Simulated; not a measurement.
**Dielectric response of BN (110) films**

Wanted: ε of zincblende BN (110) by finite fields on slabs, and the band edges against the vacuum where run.

Calculated with an electronic-structure code; plane-wave DFT, PBEsol, built-in PAW, in the first sound run; inputs show where later runs differ.

## Step 1: The structure

The cell holds 10 atoms: 5 B and 5 N. Cell: a = 2.556 Å, b = 3.615 Å, c = 23.112 Å, α = 90.0°, β = 90.0°, γ = 90.0°. It derives from BN (zincblende BN). Vacuum lies along c.

As a file:

```cif
data_structure
_symmetry_space_group_name_H-M 'P 1'
_symmetry_Int_Tables_number 1
_cell_length_a 2.5562
_cell_length_b 3.6150
_cell_length_c 23.1124
_cell_angle_alpha 90.000
_cell_angle_beta 90.000
_cell_angle_gamma 90.000
_cell_volume 213.57
loop_
_atom_site_label
_atom_site_type_symbol
_atom_site_fract_x
_atom_site_fract_y
_atom_site_fract_z
_atom_site_occupancy
B1 B 0.50000 0.50000 0.38940 1
N2 N 0.00000 0.75000 0.38940 1
B3 B 0.00000 0.00000 0.44470 1
N4 N 0.50000 0.25000 0.44470 1
B5 B 0.50000 0.50000 0.50000 1
N6 N 0.00000 0.75000 0.50000 1
B7 B 0.00000 0.00000 0.55530 1
N8 N 0.50000 0.25000 0.55530 1
B9 B 0.50000 0.50000 0.61060 1
N10 N 0.00000 0.75000 0.61060 1
```

## Step 2: Relaxation, 10 atoms, units 5

The structure is relaxed first, because levels and dipoles at a surface follow the positions of the outer atoms.

The input, input.yaml:

```yaml
crystal:
  lattice:
    - [2.55619101, 0.0, 0.0]
    - [0.0, 3.615, 0.0]
    - [0.0, 0.0, 23.112382028]
  atoms:
    - { symbol: B, position: [0.5, 0.5, 0.3894016631] }
    - { symbol: "N", position: [0.0, 0.75, 0.3894016631] }
    - { symbol: B, position: [0.0, 0.0, 0.4447008316] }
    - { symbol: "N", position: [0.5, 0.25, 0.4447008316] }
    - { symbol: B, position: [0.5, 0.5, 0.5] }
    - { symbol: "N", position: [0.0, 0.75, 0.5] }
    - { symbol: B, position: [0.0, 0.0, 0.5552991684] }
    - { symbol: "N", position: [0.5, 0.25, 0.5552991684] }
    - { symbol: B, position: [0.5, 0.5, 0.6105983369] }
    - { symbol: "N", position: [0.0, 0.75, 0.6105983369] }
kpoints:
  mp_grid: { grid: [10, 8, 1] }
hamiltonian:
  xc: pbesol
scf:
  occupations: { method: fixed }
  convergence: { dr2_threshold: 1.0e-09 }
efield:
  axis: 3
  dipole_correction: true
  ramp_position: 0.97
  ramp_width: 0.06
relax:
  f_tol: 0.003
  max_steps: 100
output:
  write_potential: true
  write_density: true
  volumetric_format: npy
```

Started as:

```
> dft run input.yaml --threads 4 --pin off --max-ram 16384MiB --backend cpu --events-out ev --progress --plain --runs-dir out
```

Numbers of over 12 decimals in the logs are rounded to 6 here.

Output:

```text
Engine: dft, aarch64-unknown-linux-gnu
Pseudopotentials: kind: paw
Pseudopotential: B, paw, valence charge 3, recommended cutoff 420 eV (normal), B.paw
Pseudopotential: N, paw, valence charge 5, recommended cutoff 420 eV (normal), N.paw
Functional definition: PBEsol
  exchange = pbesol_x
  correlation = pbesol_c
Crystal: 10 atoms, lattice volume = 213.573 Å³
Basis set: ecut = 420 eV, 4189 PW (Γ), exchange–correlation on 36×50×320 points (8 copies of the dense FFT grid, shifted against one another)
Bands: 30, of which v1, the nominal top of the filled ones, is band 20 counted from 1 (19 counted from 0)
Symmetry: 2 space group operations
k-points: 30 of 80 (time reversal used)
Non-local potential: B, projectors of the file, l = 0: 2, l = 1: 2, l = 2: 1
Non-local potential: N, projectors of the file, l = 0: 2, l = 1: 2, l = 2: 1
PAW form: soft (Blöchl's): semilocal exchange-correlation on the pseudo side does not see the compensation charge
PAW frozen core: B, regenerated for the run's functional, and the local potential with it (the file was generated under x = pbe(κ = 0.804, μ = 0.219515), c = pbe(β = 0.066725))
PAW frozen core: N, regenerated for the run's functional, and the local potential with it (the file was generated under x = pbe(κ = 0.804, μ = 0.219515), c = pbe(β = 0.066725))
PAW one-centre angular grid: B, 110 points (default); XC on 64 Gauss nodes
PAW one-centre angular grid: N, 110 points (default); XC on 64 Gauss nodes
Initial density: superposition of atomic densities (neutral atoms: chi_scale 0, normalization atom), corrected by the library's trained network
Initial wavefunctions: pseudopotential atomic-orbital guess
Functional: x = pbesol(κ = 0.804, μ = 0.123457), c = pbesol(β = 0.046)
SCF iter   1: F=—  HF=-2663.419917 eV  |F-HF|=—  |Δ(HF+E_count)|=         —  Δρ=5.64e-3  dr2=5.91e-2  ethr=1.77e-3  p=0.000 e·Å  D=2.87e-14 V/Å  ΔV_dip=-0.00 eV  dr2_dipole=4.95e-9  V_vac-E_F(+/−)=5.61/5.61 eV  ⟨swp⟩=5.0  Hψ=4263  notcnv=0  defer=240
efield: sawtooth ramp at fractional position 0.9700 (set: `efield.ramp_position`, or a place that a band, a saddle search or an elastic batch's reference lends), width 0.0600; the density the first Hamiltonian is built on has a dipole p = 0.000 e·Å; the dipole correction subtracts the counter field D = 2.87e-14 V/Å, which shifts the + side's vacuum level by -0.00 eV against the − side's; the planar-averaged density in the ramp window peaks in size at 3.3e-6 e/Å³
preconditioner: auto → Resta (q_TF=auto, 2.064 Å⁻¹)  ε∞=2.2  [insulator: Δε(μ)=1.859 eV  Ē_g=14.718 eV  n_scr=32 (ndim 8)  ℏωp=16.1 eV  f_vac=0.633  ε∞_Penn≈2.2  vacuum switching on, ρ_ref=1.6e-2 e/Å³]
SCF iter   2: F=—  HF=-2663.407587 eV  |F-HF|=—  |Δ(HF+E_count)|=   1.23e-2  Δρ=2.47e-3  dr2=9.54e-3  ethr=1.48e-4  p=-0.000 e·Å  D=-2.41e-5 V/Å  ΔV_dip=0.00 eV  dr2_dipole=6.04e-9  V_vac-E_F(+/−)=5.71/5.71 eV  ⟨swp⟩=2.8  Hψ=1730  notcnv=0  defer=240
density mixer auto → msr1: gapped (density of states about μ 0.09 of a free-electron gas's, 32 screened modes)
SCF iter   3: F=—  HF=-2663.407164 eV  |F-HF|=—  |Δ(HF+E_count)|=   4.23e-4  Δρ=1.08e-3  dr2=1.92e-3  ethr=2.38e-5  p=0.000 e·Å  D=3.94e-6 V/Å  ΔV_dip=-0.00 eV  dr2_dipole=1.07e-9  V_vac-E_F(+/−)=5.72/5.72 eV  ⟨swp⟩=3.2  Hψ=1489  notcnv=0  defer=240
SCF iter   4: F=—  HF=-2663.407234 eV  |F-HF|=—  |Δ(HF+E_count)|=   6.99e-5  Δρ=1.84e-4  dr2=5.28e-5  ethr=4.81e-6  p=-0.000 e·Å  D=-5.59e-6 V/Å  ΔV_dip=0.00 eV  dr2_dipole=7.57e-10  V_vac-E_F(+/−)=5.75/5.75 eV  ⟨swp⟩=2.6  Hψ=1492  notcnv=0  defer=240
SCF iter   5: F=—  HF=-2663.407245 eV  |F-HF|=—  |Δ(HF+E_count)|=   1.12e-5  Δρ=8.96e-5  dr2=1.51e-5  ethr=1.32e-7  p=0.000 e·Å  D=5.54e-6 V/Å  ΔV_dip=-0.00 eV  dr2_dipole=6.81e-10  V_vac-E_F(+/−)=5.75/5.75 eV  ⟨swp⟩=3.2  Hψ=1652  notcnv=0  defer=240
SCF iter   6: F=—  HF=-2663.407241 eV  |F-HF|=—  |Δ(HF+E_count)|=   3.70e-6  Δρ=1.84e-5  dr2=6.06e-7  ethr=3.79e-8  p=-0.000 e·Å  D=-1.23e-6 V/Å  ΔV_dip=0.00 eV  dr2_dipole=3.02e-11  V_vac-E_F(+/−)=5.75/5.75 eV  ⟨swp⟩=2.0  Hψ=1306  notcnv=0  defer=240
SCF iter   7: F=—  HF=-2663.407143 eV  |F-HF|=—  |Δ(HF+E_count)|=   9.79e-5  Δρ=5.61e-6  dr2=3.96e-8  ethr=1.52e-9  p=0.000 e·Å  D=4.34e-7 V/Å  ΔV_dip=-0.00 eV  dr2_dipole=4.75e-12  V_vac-E_F(+/−)=5.75/5.75 eV  ⟨swp⟩=2.3  Hψ=1500  notcnv=0  defer=239
SCF iter   8: F=—  HF=-2663.407144 eV  |F-HF|=—  |Δ(HF+E_count)|=   5.28e-8  Δρ=1.45e-6  dr2=3.68e-9  ethr=9.91e-11  p=-0.000 e·Å  D=-4.76e-7 V/Å  ΔV_dip=0.00 eV  dr2_dipole=4.36e-12  V_vac-E_F(+/−)=5.75/5.75 eV  ⟨swp⟩=2.0  Hψ=1383  notcnv=0  defer=239
SCF iter   9: F=-2663.407144 eV  HF=-2663.407144 eV  |F-HF|=1.86e-10  |Δ(HF+E_count)|=   1.33e-9  Δρ=4.59e-7  dr2=3.24e-10  ethr=2.50e-12  p=0.000 e·Å  D=2.00e-7 V/Å  ΔV_dip=-0.00 eV  dr2_dipole=9.17e-13  V_vac-E_F(+/−)=5.75/5.75 eV  ⟨swp⟩=9.9  Hψ=5799  notcnv=0
SCF 1 converged in 9 iterations: F = -2663.407144 eV  dr2 = 3.24e-10
  greatest PAW one-centre occupation: 0.787 electrons in one spin orbital (limit 2), on the N atom at site 3 (counted from 0), in its partial waves of l = 0
relax step   1: F+E_penalty+E_count = -2663.40714350 eV  Δ(F+E_penalty+E_count) = +0.000e0 eV  max|allowed force component| = 4.938e0 eV/Å  Δτ_max = 0.0000 Å  (9 SCF iters, accepted)
Initial density: handed on by an earlier stage of this run
Initial wavefunctions: those handed on with the density
iter 1 solved again at ethr=5.60e-4 eV; its pass at ethr=3.10e-3 eV (dr2=2.24e-1 eV) is discarded
SCF iter   1: F=—  HF=-2665.107044 eV  |F-HF|=—  |Δ(HF+E_count)|=         —  Δρ=1.22e-2  dr2=2.23e-1  ethr=5.60e-4  p=0.000 e·Å  D=2.00e-7 V/Å  ΔV_dip=-0.00 eV  dr2_dipole=5.08e-12  V_vac-E_F(+/−)=6.32/6.32 eV  ⟨swp⟩=1.0  Hψ=4381  notcnv=0  defer=240
efield: sawtooth ramp at fractional position 0.9700 (set: `efield.ramp_position`, or a place that a band, a saddle search or an elastic batch's reference lends), width 0.0600; the density the first Hamiltonian is built on has a dipole p = 0.000 e·Å; the dipole correction subtracts the counter field D = 2.00e-7 V/Å, which shifts the + side's vacuum level by -0.00 eV against the − side's; the planar-averaged density in the ramp window peaks in size at 1.9e-7 e/Å³
preconditioner: auto → Resta (q_TF=auto, 2.064 Å⁻¹)  ε∞=2.1  [insulator: Δε(μ)=2.625 eV  Ē_g=15.383 eV  n_scr=32 (ndim 8)  ℏωp=16.1 eV  f_vac=0.650  ε∞_Penn≈2.1  vacuum switching on, ρ_ref=1.7e-2 e/Å³]
[...]
SCF 3 converged in 10 iterations: F = -2665.514011 eV  dr2 = 1.15e-10
  greatest PAW one-centre occupation: 0.791 electrons in one spin orbital (limit 2), on the N atom at site 9 (counted from 0), in its partial waves of l = 0
relax step   3: F+E_penalty+E_count = -2665.51401085 eV  Δ(F+E_penalty+E_count) = -3.933e-1 eV  max|allowed force component| = 4.723e-1 eV/Å  Δτ_max = 0.0921 Å  (10 SCF iters, accepted)
[...]
relax step   4: F+E_penalty+E_count = -2665.53061039 eV  Δ(F+E_penalty+E_count) = -1.660e-2 eV  max|allowed force component| = 1.361e-1 eV/Å  Δτ_max = 0.0127 Å  (8 SCF iters, accepted)
[...]
relax step   5: F+E_penalty+E_count = -2665.53248555 eV  Δ(F+E_penalty+E_count) = -1.875e-3 eV  max|allowed force component| = 5.279e-2 eV/Å  Δτ_max = 0.0080 Å  (8 SCF iters, accepted)
[...]
relax step   6: F+E_penalty+E_count = -2665.53264841 eV  Δ(F+E_penalty+E_count) = -1.629e-4 eV  max|allowed force component| = 1.496e-2 eV/Å  Δτ_max = 0.0028 Å  (7 SCF iters, accepted)
SCF iter   1: F=—  HF=-2665.532791 eV  |F-HF|=—  |Δ(HF+E_count)|=         —  Δρ=1.37e-4  dr2=5.05e-5  ethr=1.21e-6  p=-0.000 e·Å  D=-2.06e-8 V/Å  ΔV_dip=0.00 eV  dr2_dipole=3.37e-15  V_vac-E_F(+/−)=6.55/6.55 eV  ⟨swp⟩=2.5  Hψ=1953  notcnv=0  defer=240
efield: sawtooth ramp at fractional position 0.9700 (set: `efield.ramp_position`, or a place that a band, a saddle search or an elastic batch's reference lends), width 0.0600; the density the first Hamiltonian is built on has a dipole p = -0.000 e·Å; the dipole correction subtracts the counter field D = -2.06e-8 V/Å, which shifts the + side's vacuum level by +0.00 eV against the − side's; the planar-averaged density in the ramp window peaks in size at 1.8e-7 e/Å³
preconditioner: auto → Resta (q_TF=auto, 2.064 Å⁻¹)  ε∞=2.0  [insulator: Δε(μ)=2.120 eV  Ē_g=15.766 eV  n_scr=32 (ndim 8)  ℏωp=16.1 eV  f_vac=0.651  ε∞_Penn≈2.0  vacuum switching on, ρ_ref=1.8e-2 e/Å³]
SCF iter   2: F=—  HF=-2665.532776 eV  |F-HF|=—  |Δ(HF+E_count)|=   1.48e-5  Δρ=4.53e-5  dr2=2.93e-6  ethr=1.26e-7  p=-0.000 e·Å  D=-3.02e-8 V/Å  ΔV_dip=0.00 eV  dr2_dipole=5.25e-14  V_vac-E_F(+/−)=6.56/6.56 eV  ⟨swp⟩=2.4  Hψ=1659  notcnv=0  defer=177  κ⁻¹=1.0e0(r=1)
density mixer auto → broyden: gapped, where msr1 would fit the directions that read negative (density of states about μ 0.03 of a free-electron gas's, 32 screened modes)
SCF iter   3: F=—  HF=-2665.532674 eV  |F-HF|=—  |Δ(HF+E_count)|=   1.02e-4  Δρ=2.46e-5  dr2=5.90e-7  ethr=7.31e-9  p=0.000 e·Å  D=4.36e-8 V/Å  ΔV_dip=-0.00 eV  dr2_dipole=2.64e-14  V_vac-E_F(+/−)=6.56/6.56 eV  ⟨swp⟩=2.2  Hψ=1349  notcnv=0  defer=171  κ⁻¹=2.8e-2(r=2)
SCF iter   4: F=—  HF=-2665.532674 eV  |F-HF|=—  |Δ(HF+E_count)|=   3.04e-8  Δρ=7.61e-6  dr2=6.95e-8  ethr=1.48e-9  p=-0.000 e·Å  D=-3.15e-8 V/Å  ΔV_dip=0.00 eV  dr2_dipole=2.17e-15  V_vac-E_F(+/−)=6.56/6.56 eV  ⟨swp⟩=2.6  Hψ=1323  notcnv=0  defer=172  κ⁻¹=5.1e-3(r=3)
SCF iter   5: F=—  HF=-2665.532674 eV  |F-HF|=—  |Δ(HF+E_count)|=   2.76e-9  Δρ=2.27e-6  dr2=5.74e-9  ethr=1.74e-10  p=-0.000 e·Å  D=-2.61e-8 V/Å  ΔV_dip=0.00 eV  dr2_dipole=2.92e-15  V_vac-E_F(+/−)=6.55/6.55 eV  ⟨swp⟩=2.4  Hψ=1378  notcnv=0  defer=173  κ⁻¹=2.4e-4(r=4)
SCF iter   6: F=-2665.532674 eV  HF=-2665.532674 eV  |F-HF|=3.04e-10  |Δ(HF+E_count)|=   1.85e-9  Δρ=4.63e-7  dr2=2.47e-10  ethr=2.50e-12  p=-0.000 e·Å  D=-5.13e-8 V/Å  ΔV_dip=0.00 eV  dr2_dipole=8.38e-14  V_vac-E_F(+/−)=6.55/6.55 eV  ⟨swp⟩=9.5  Hψ=5734  notcnv=0
SCF 7 converged in 6 iterations: F = -2665.532674 eV  dr2 = 2.47e-10
relax step   7: F+E_penalty+E_count = -2665.53267431 eV  Δ(F+E_penalty+E_count) = -2.590e-5 eV  max|allowed force component| = 8.893e-4 eV/Å  Δτ_max = 0.0009 Å  (6 SCF iters, accepted)
NSCF: frozen V_eff on 30 k-points
the band table was solved once a step of the walk had ended and its energy, with any forces and stress, was formed, with the checks that follow a solve (8083 applications of the Hamiltonian). They found nothing against the state; the energy, forces and stress were not computed again (output.eigenvalues in the input reference)
WARN: The output density's exchange-correlation potential varies sharply where the density is thin. Do not read a vacuum level from v_tot or v_xc, or from such a field of the output density. On a cell that repeats whose density bears no net charge and no dipole along the vacuum's axis use v_es (v_loc + v_h of the components); under efield.dipole_correction with no amplitude use v_es + v_field, which holds any externa [...]
SCF converged after 6 iterations
Stability not checked: this state was not tested for a lower state beside it, because the mixer in use, unlike msr1, does not test its closes by its own steps (another_mixer; see scf.mixing.algorithm and scf.lower_state_search)
Free energy (F): -2665.532674 eV
Harris-Foulkes:  -2665.532674 eV  (|F-HF|=3.04e-10)
Internal energy: -2665.532674 eV  (E = F + TS)
E sigma→0 (E₀):  -2665.532674 eV
Fermi energy:    -1.601591 eV
Dipole field:    D = 0.000000 V/Å  (p = 0.000000 e·Å, saw-weighted, corrected)
Work function:   Φ+ = 6.5548 eV   Φ− = 6.5548 eV
Levels:          The Fermi level and band energies are counted from a zero that moves with the ramp; work functions are not
--- Per-component energies (eV) ---
  E_band       = -377.658130
  E_kinetic    = 916.238709
  E_local      = -33022.006264  (includes V_loc(G=0)·N_el)
  E_nonlocal   = 286.090852
  E_hartree    = 16064.044171
  E_xc         = -459.646796
  E_vxc        = -573.347547  (∫ρ·V_xc dr)
  E_paw        = -992.664452  (= ΣΔE_a)
  E_vpaw       = -112.722393  (= ΣTr[D̂ρ^β])
  E_aug_tail   = 0.000490  (compensation charges beyond the density's cutoff)
  E_efield     = 0.000000  (sawtooth field / dipole correction)
  E_vefield    = 0.000000  (∫n·V_field dr)
  E_ewald      = 14542.196566
  E_core_change = 0.214049  (= ΣΔE_core)
  E_smearing   = -0.000000  (= −TS)
  E_closure    = 0.000000  (closes the sum)
  Σ components = -2665.532674   (vs F -2665.532674, Δ=0.00e0)
--- Forces (eV/Å), atoms counted from 1 ---
  atom   1  B      0.00000000     0.00030187    -0.00042027
  atom   2  N      0.00000000    -0.00074990    -0.00012445
  atom   3  B      0.00000000     0.00054782     0.00088928
  atom   4  N      0.00000000     0.00016505     0.00025966
  atom   5  B      0.00000000    -0.00074597     0.00000036
  atom   6  N      0.00000000     0.00022096    -0.00000031
  atom   7  B      0.00000000     0.00054789    -0.00088877
  atom   8  N      0.00000000     0.00016506    -0.00026036
  atom   9  B      0.00000000     0.00030197     0.00042049
  atom  10  N      0.00000000    -0.00074976     0.00012430
  max |Σ_I F_I| component: 5.00e-6 eV/Å
--- Band table (eV; the first three rows and the last of 30) ---
  k-point 0: bands = [... 16 lower, -3.2875, -2.4742, -2.2221, -1.7402, 2.6753, 3.8037, 3.9393, 4.7176, ... 6 higher]
  k-point 1: bands = [... 16 lower, -3.4100, -2.7211, -1.9933, -1.9800, 2.7353, 3.8002, 3.9436, 4.8658, ... 6 higher]
  k-point 2: bands = [... 16 lower, -3.7458, -3.3445, -2.4211, -1.7317, 2.7913, 3.5609, 4.3490, 5.3358, ... 6 higher]
  k-point 29: bands = [... 16 lower, -4.9691, -4.5609, -2.1954, -1.6016, 1.9475, 2.5831, 6.7572, 8.0774, ... 6 higher]
--- Relaxed structure (7 steps of the walk, 7 accepted, 0 SCFs on fresh bases) ---
  F+E_penalty+E_count = -2665.53267431 eV   max|allowed force component| = 8.893e-4 eV/Å
  atoms:
    - { symbol: B, position: [0.5, 0.544539, 0.399129] }
    - { symbol: N, position: [0.0, 0.727927, 0.389824] }
    - { symbol: B, position: [0.0, -0.00558469, 0.442734] }
    - { symbol: N, position: [0.5, 0.237667, 0.443684] }
    - { symbol: B, position: [0.5, 0.495846, 0.500000] }
    - { symbol: N, position: [0.0, 0.745058, 0.500000] }
    - { symbol: B, position: [0.0, -0.00558469, 0.557266] }
    - { symbol: N, position: [0.5, 0.237667, 0.556316] }
    - { symbol: B, position: [0.5, 0.544539, 0.600871] }
    - { symbol: N, position: [0.0, 0.727927, 0.610176] }
```

Run time: 36 s. Hardware: 4 threads of Arm Neoverse V1, shared host; peak memory 0.5 GiB; 2.1 min of CPU time.

Step by step:

```csv
step,energy less that of the first step (eV),largest force component (eV/Å)
1,0.0000,4.9384
2,-1.7135,2.5255
3,-2.1069,0.4723
4,-2.1235,0.1361
5,-2.1253,0.0528
6,-2.1255,0.0150
7,-2.1255,0.0009
```

The run keeps the 2 symmetry operations that it works with, so distortions that break them were not tested.

The atoms that moved most (Å):

```csv
atom,dx,dy,dz,length
B9,0.000,0.161,-0.225,0.277
B1,0.000,0.161,0.225,0.277
N2,0.000,-0.080,0.010,0.080
N10,0.000,-0.080,-0.010,0.080
N4,0.000,-0.045,-0.024,0.050
N8,0.000,-0.045,0.024,0.050
B7,0.000,-0.020,0.045,0.050
B3,0.000,-0.020,-0.045,0.050
```

Final coordinates:

```cif
data_structure
_symmetry_space_group_name_H-M 'P 1'
_symmetry_Int_Tables_number 1
_cell_length_a 2.5562
_cell_length_b 3.6150
_cell_length_c 23.1124
_cell_angle_alpha 90.000
_cell_angle_beta 90.000
_cell_angle_gamma 90.000
_cell_volume 213.57
loop_
_atom_site_label
_atom_site_type_symbol
_atom_site_fract_x
_atom_site_fract_y
_atom_site_fract_z
_atom_site_occupancy
B1 B 0.50000 0.54454 0.39913 1
N2 N 0.00000 0.72793 0.38982 1
B3 B 0.00000 0.99442 0.44273 1
N4 N 0.50000 0.23767 0.44368 1
B5 B 0.50000 0.49585 0.50000 1
N6 N 0.00000 0.74506 0.50000 1
B7 B 0.00000 0.99442 0.55727 1
N8 N 0.50000 0.23767 0.55632 1
B9 B 0.50000 0.54454 0.60087 1
N10 N 0.00000 0.72793 0.61018 1
```

Numbers from this step:

- gap on the k-mesh: 2.120 eV
- dipole along the normal: 3.84e-7 e·Å
- ionisation energy, upper face: 6.555 eV
- electron affinity, upper face: 4.434 eV

Running mean over 1.278 Å of the planar mean; the ramp of the sawtooth is left out. Electron's electrostatic potential energy less the highest filled level against z:

```csv
z (Å),electron's electrostatic potential energy less the highest filled level (eV)
4,6.55
5,6.55
6,6.55
7,6.47
8,4.28
9,-7.45
10,-10.9
11,-9.14
12,-9.15
13,-10.7
14,-8.33
15,3.33
16,6.44
17,6.55
18,6.55
19,6.55
20,6.55
```

The relaxation took 7 steps and lowered the energy by 2.1 eV; the largest force on the free atoms ends at 8.9e-4 eV/Å.

The gap is 2.12 eV, with the valence edge 6.55 eV and the conduction edge 4.43 eV under the upper vacuum level.

(Part 1 of 6 ends here.)

[Logs are printed without paths, hosts, clocks, repeated set-up lines and the standing remarks that a program may print on its own settings, such as how far it seeks lower states.]

[Hosts, paths, dates, database ids (printed as entryN), source tags and the programs' standing remarks are cut or masked in the printed files.]

[Maps of the electrostatic potential energy from the program leave out the sawtooth potential of an applied field or a dipole correction, so their vacuum need not be flat; planar profiles and work functions include it.]
